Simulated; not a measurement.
# One crystal, many levels of theory: In2GaAsP2 (zincblende [001] superlattice)

Wanted: a ladder of band gaps for In2GaAsP2 (zincblende [001] superlattice), from density functionals to G0W0.

Program: an electronic-structure code. Level of theory: density functionals, hybrids and G0W0, plane waves, PAW. Results are calculated unless marked as measured.

Most raw output is cut from this account.

## Step 1: Set-up

The cell holds 12 atoms: 4 In, 4 P, 2 Ga and 2 As. Cell: a = 4.105 Å, b = 4.098 Å, c = 17.447 Å, α = 90.0°, β = 90.0°, γ = 90.0°. It derives from InP. Regions: InP, 8 atoms (4 In and 4 P); GaAs, 4 atoms (2 Ga and 2 As). The structure's axis is c.

The structure was relaxed with PBEsol. The runs that relaxed it are not among those shown.

The logs state that the PAW files were generated under PBE.

## Step 2: PBEsol on the 6×6×2 mesh

Levels along a band path and on the mesh show where this functional puts the band edges.

This step: DFT, PBEsol, plane waves, PAW; PAW set soft_1.

input.yaml

```yaml
crystal:
  lattice:
    - [4.1050956851, 0.0, 0.0]
    - [0.0, 4.0979990123, 0.0]
    - [0.0, 0.0, 17.4471179195]
  atoms:
    - { symbol: In, position: [0.0, 0.0, 0.0432998252] }
    - { symbol: P, position: [0.5, 0.0, 0.1285604049] }
    - { symbol: In, position: [0.5, 0.5, 0.214242971] }
    - { symbol: P, position: [0.0, 0.5, 0.2995325205] }
    - { symbol: In, position: [0.0, 0.0, 0.3850873542] }
    - { symbol: P, position: [0.5, 0.0, 0.4703928328] }
    - { symbol: In, position: [0.5, 0.5, 0.5558772797] }
    - { symbol: P, position: [0.0, 0.5, 0.6418374433] }
    - { symbol: Ga, position: [0.0, 0.0, 0.7146634203] }
    - { symbol: As, position: [0.5, 0.0, 0.7936238232] }
    - { symbol: Ga, position: [0.5, 0.5, 0.8728798871] }
    - { symbol: As, position: [0.0, 0.5, 0.951137708] }
kpoints:
  mp_grid: { grid: [6, 6, 2] }
  band_path:
    path:
      - [[0.0, 0.0, 0.0], [0.5, 0.0, 0.0], [0.5, 0.5, 0.0], [0.0, 0.5, 0.0], [0.0, 0.0, 0.0], [0.0, 0.0, 0.5], [0.5, 0.0, 0.5], [0.5, 0.5, 0.5], [0.0, 0.5, 0.5], [0.0, 0.0, 0.5]]
      - [[0.5, 0.0, 0.0], [0.5, 0.0, 0.5]]
      - [[0.0, 0.5, 0.0], [0.0, 0.5, 0.5]]
      - [[0.5, 0.5, 0.0], [0.5, 0.5, 0.5]]
    npoints: 10
hamiltonian:
  xc: pbesol
  pseudopotentials: { kind: paw, paw: { folder: soft_1 }, xc_functional: pbe }
scf:
  occupations: { method: fermi_dirac, width: 0.02 }
  n_extra_bands: 8
output:
  eigenvalues: true
  write_density: true
  write_potential: true
  elf: true
  volumetric_format: npy
```

Run with:

```
$ dft run input.yaml --threads 3 --pin off --max-ram 92160MiB --backend cuda --events-out ev --progress --plain --runs-dir out --devices 1 --max-vram 13GiB
```

Wall time 16 s (1 × NVIDIA H100 80GB HBM3 (shared by 6 runs) with 3 threads of AMD EPYC 7R13 (Zen 3), shared host); peak memory 1.2 GiB.

This step gave:

```yaml
filled_bands: 64
gap: 0.3629 eV
valence_top_at: Γ
conduction_bottom_at: Γ
least_direct_gap: 0.3629 eV
```

Over mesh and path the gap is 0.363 eV, direct, at k = Γ.

## Step 3: PBEsol+SOC on the 6×6×2 mesh

This run has two-component orbitals with spin-orbit coupling.

This step: DFT, PBEsol with spin-orbit coupling, plane waves, PAW; PAW set soft_1.

Changes to input.yaml since step 2:

```diff
@@ -22,18 +22,21 @@
     path:
-      - [[0.0, 0.0, 0.0], [0.5, 0.0, 0.0], [0.5, 0.5, 0.0], [0.0, 0.5, 0.0], [0.0, 0.0, 0.0], [0.0, 0.0, 0.5], [0.5, 0.0, 0.5], [0.5, 0.5, 0.5], [0.0, 0.5, 0.5], [0.0, 0.0, 0.5]]
-      - [[0.5, 0.0, 0.0], [0.5, 0.0, 0.5]]
-      - [[0.0, 0.5, 0.0], [0.0, 0.5, 0.5]]
-      - [[0.5, 0.5, 0.0], [0.5, 0.5, 0.5]]
-    npoints: 10
+      - [0.0, 0.0, 0.0]
+      - [0.5, 0.0, 0.0]
+      - [0.5, 0.5, 0.0]
+      - [0.0, 0.5, 0.0]
+      - [0.0, 0.0, 0.5]
+      - [0.5, 0.0, 0.5]
+      - [0.5, 0.5, 0.5]
+      - [0.0, 0.5, 0.5]
+    npoints: 1
 hamiltonian:
   xc: pbesol
-  pseudopotentials: { kind: paw, paw: { folder: soft_1 }, xc_functional: pbe }
+  pseudopotentials: { kind: paw_fr, paw: { folder: soft_1 }, xc_functional: pbe }
 scf:
   occupations: { method: fermi_dirac, width: 0.02 }
-  n_extra_bands: 8
+  n_extra_bands: 16
+magnetization:
+  noncollinear: true
+  spin_orbit: true
 output:
   eigenvalues: true
-  write_density: true
-  write_potential: true
-  elf: true
-  volumetric_format: npy
```

The job ended after 29 s (1 × NVIDIA H100 80GB HBM3 (shared by 6 runs) with 3 threads; peak memory 1.3 GiB).

Numbers from this step:

```
gap                  : 0.3252 eV
valence top at       : Γ
conduction bottom at : Γ
least direct gap     : 0.3252 eV
```

Over mesh and listed points the gap is 0.325 eV, direct, at k = Γ. PBEsol+SOC against PBEsol: 0.325 − 0.363 = −0.038 eV, with the same mesh, set of files (read in its fully relativistic form for the spin-orbit run) and cutoff, and both edges at the same k points. The spin-orbit run sees mesh and listed points alone, so its gap is an upper bound: the coupling can move an edge off these points, the more so as this crystal has no centre of inversion, and the change over the zone, its sign included where it is small, is not known.

## Step 4: HSE06 on the 4×4×2 mesh

HSE06 mixes in a quarter of exact exchange at short range.

This step: DFT, HSE06, plane waves, PAW; PAW set soft_1.

Changes to input.yaml since step 3:

```diff
@@ -19,3 +19,3 @@
 kpoints:
-  mp_grid: { grid: [6, 6, 2] }
+  mp_grid: { grid: [4, 4, 2] }
   band_path:
@@ -32,11 +32,12 @@
 hamiltonian:
-  xc: pbesol
-  pseudopotentials: { kind: paw_fr, paw: { folder: soft_1 }, xc_functional: pbe }
+  xc: hse06
+  pseudopotentials: { kind: paw, paw: { folder: soft_1 } }
 scf:
-  occupations: { method: fermi_dirac, width: 0.02 }
-  n_extra_bands: 16
-magnetization:
-  noncollinear: true
-  spin_orbit: true
+  occupations: { method: fixed }
+  n_extra_bands: 8
 output:
   eigenvalues: true
+  write_density: true
+  write_potential: true
+  elf: true
+  volumetric_format: npy
```

The job ended after 83 s (1 × NVIDIA H100 80GB HBM3 (shared by 6 runs) with 3 threads; peak memory 2 GiB; 2.5 min of CPU time).

Numbers from this step:

* gap: 1.251 eV
* valence top at: Γ
* conduction bottom at: Γ
* least direct gap: 1.251 eV
* exact-exchange fraction: 0.25

Over mesh and listed points the gap is 1.251 eV, direct, at k = Γ. HSE06 against PBEsol: 1.251 − 0.363 = +0.888 eV. The runs also differ in mesh (6×6×2 and 4×4×2), so how much of this comes from the functional alone is not known. The program's warnings for this run: metallic iterate.

## Step 5: G0W0@PBEsol, 4×4×2 mesh, 1224 empty bands, screening to 150 eV, PAW set soft_1 files

G0W0 replaces the xc potential by a self-energy built once from the orbitals of the start. Levels are corrected in the window of bands that the input names, at points of the mesh.

This step: G0W0 on PBEsol, plane waves, PAW; PAW set soft_1.

Changes to input.yaml since step 4:

```diff
@@ -20,24 +20,12 @@
   mp_grid: { grid: [4, 4, 2] }
-  band_path:
-    path:
-      - [0.0, 0.0, 0.0]
-      - [0.5, 0.0, 0.0]
-      - [0.5, 0.5, 0.0]
-      - [0.0, 0.5, 0.0]
-      - [0.0, 0.0, 0.5]
-      - [0.5, 0.0, 0.5]
-      - [0.5, 0.5, 0.5]
-      - [0.0, 0.5, 0.5]
-    npoints: 1
 hamiltonian:
-  xc: hse06
-  pseudopotentials: { kind: paw, paw: { folder: soft_1 } }
+  xc: pbesol
+  pseudopotentials: { kind: paw, paw: { folder: soft_1 }, xc_functional: pbe }
 scf:
   occupations: { method: fixed }
-  n_extra_bands: 8
-output:
-  eigenvalues: true
-  write_density: true
-  write_potential: true
-  elf: true
-  volumetric_format: npy
+gw:
+  n_empty_bands: 1224
+  ecut_chi: 150.0
+  qp_bands: [v4, c4]
+  qp_kpoints: band_edges
+  screening: { model: contour_deformation }
```

It took 4.1 min on 1 × NVIDIA H100 80GB HBM3 (shared by 6 runs) with 3 threads; peak memory 7.9 GiB; 7.7 min of CPU time.

Numbers from this step:

```
bands summed                                    : 1288
RPA ε∞ on this mesh (eigenvalues)               : 38.84, 55.09, 86.84
plane waves in the screening matrix             : 1195
G0W0 gap over the corrected points              : 0.9517 eV
k of the valence top                            : 0, 0, 0
k of the conduction bottom                      : 0, 0, 0
starting gap on the mesh                        : 0.3548 eV
Z at the valence top                            : 0.7364
Z at the conduction bottom                      : 0.7543
least direct G0W0 gap over the corrected points : 0.9517 eV
```

Over 12 of 18 irreducible mesh points the G0W0 gap is 0.952 eV, direct, at k = Γ. The PBEsol gap of this run on the mesh is 0.355 eV. The two states that bound the G0W0 gap lie that far apart at the start, so the correction of the gap is 0.952 − 0.355 = +0.597 eV. The program's warnings for this run: metallic iterate.

## Step 6: The ladder

Each gap is the least one over the points named; times are wall times on shared hosts, not benchmarks. A G0W0 time includes the run's own self-consistent start. Runs with listed points see these and the mesh alone, so an edge that moves elsewhere is missed. Rows marked * are further runs, not shown as steps, whose inputs differ from the G0W0 step on the same start in the columns given; solver thresholds can differ too.

```csv
level,mesh,"files, cutoff","bands summed, screening",points,gap (eV),valence top,conduction bottom,least direct gap (eV),time
PBEsol,6×6×2,"soft_1 PAW, 420 eV",-,mesh and path,0.363,Γ,Γ,0.363,16 s
PBEsol+SOC,6×6×2,"soft_1 PAW, 420 eV",-,mesh and listed points,0.325,Γ,Γ,0.325,29 s
HSE06,4×4×2,"soft_1 PAW, 420 eV",-,mesh and listed points,1.251,Γ,Γ,1.251,83 s
G0W0@PBEsol*,4×4×2,"soft_1 PAW, 420 eV","373, 60 eV",12 of 18 irreducible mesh points,0.971,Γ,Γ,0.971,62 s
G0W0@PBEsol,4×4×2,"soft_1 PAW, 420 eV","1288, 150 eV",12 of 18 irreducible mesh points,0.952,Γ,Γ,0.952,4.1 min
```

## Step 7: Summary of results

```
PBEsol, over mesh and path                                             : 0.363 eV
PBEsol+SOC, over mesh and listed points                                : 0.325 eV
HSE06, over mesh and listed points                                     : 1.251 eV
G0W0@PBEsol (1288 bands, 4×4×2), over 12 of 18 irreducible mesh points : 0.952 eV
known limits                                                           : finite bands, screening cutoff and k mesh; no spin-orbit coupling in G0W0; d shells not analysed; large ε∞ on the G0W0 mesh
```

The rows run from 0.325 eV (PBEsol+SOC) to 1.251 eV (HSE06). They differ in mesh, bands and screening cutoff of G0W0 and the points over which the gap was sought as well as in level, so only pairs that share these are like for like. PBEsol+SOC against PBEsol: 0.325 − 0.363 = −0.038 eV, with the same mesh, set of files (read in its fully relativistic form for the spin-orbit run) and cutoff, and both edges at the same k points. The spin-orbit run sees mesh and listed points alone, so its gap is an upper bound: the coupling can move an edge off these points, the more so as this crystal has no centre of inversion, and the change over the zone, its sign included where it is small, is not known. G0W0@PBEsol (1288 bands, 4×4×2) moves the gap of its own start on the mesh by 0.952 − 0.355 = +0.597 eV, between the same two levels. Both edges that PBEsol shows over mesh and path lie at k points where levels were corrected. Levels at other points were not corrected, so a lower G0W0 gap elsewhere in the zone is not ruled out. What spin-orbit coupling does to the G0W0 levels was not computed, so no sum with the G0W0 gap is formed. For G0W0@PBEsol: from 373 bands and 60 eV to 1288 bands and 150 eV the gap moves by 0.952 − 0.971 = −0.019 eV; bands and screening cutoff rise together, so their parts are not told apart. Two runs can't test a law of convergence, so the limit is not known. For G0W0@PBEsol (1288 bands, 4×4×2): the program's warnings for this run: metallic iterate. For the further run with 373 bands on the 4×4×2 mesh, the program warns: metallic iterate. The G0W0 runs are scalar-relativistic. One-shot GW is known to converge slowly in bands for compounds with shallow d shells. The cell holds Ga and In; the filling of the d shell and its place against the gap were not analysed here. The largest eigenvalue of the RPA ε∞ is large: 87 in G0W0@PBEsol (4×4×2, 1288 bands) and 87 in G0W0@PBEsol (4×4×2, 373 bands). A coarse mesh can overstate it where a direct gap is narrow; the runs shown don't test that. No pair of G0W0 runs that differ in the mesh alone is shown (4×4×2 is a supercell whose nearest images lie 16 Å apart), so the error from the mesh is not known here. G0W0 is shown with one set of atomic data (soft_1 PAW), so the error from the files is not known here.

[Paths, hosts, dates, memory and timing lines, banners, echoed tables and standing remarks are left out of the program output.]

[Logs are printed without paths, hosts, clocks, repeated set-up lines and the standing remarks that a program may print on its own settings, such as how far it seeks lower states.]

[Runs of the session that timed out or met a known fault of the program may be left out.]

[Cells called generated may have been cut or substituted from an entry of the Crystallography Open Database or the Materials Project.]

[Hosts, paths, dates, database ids (printed as entryN), source tags and the programs' standing remarks are cut or masked in the printed files.]

[Where an RPA ε∞ is given, it is that of the G0W0 mesh and is not shown converged in it. Names of k-points follow the symmetry that the program found, which can be lower than the space group named. Band edges on a path are those of the sampled points; other points can move an edge, and change direct to indirect where valleys lie close.]

[Hybrid gaps are those of their k-mesh and are not shown converged in it.]
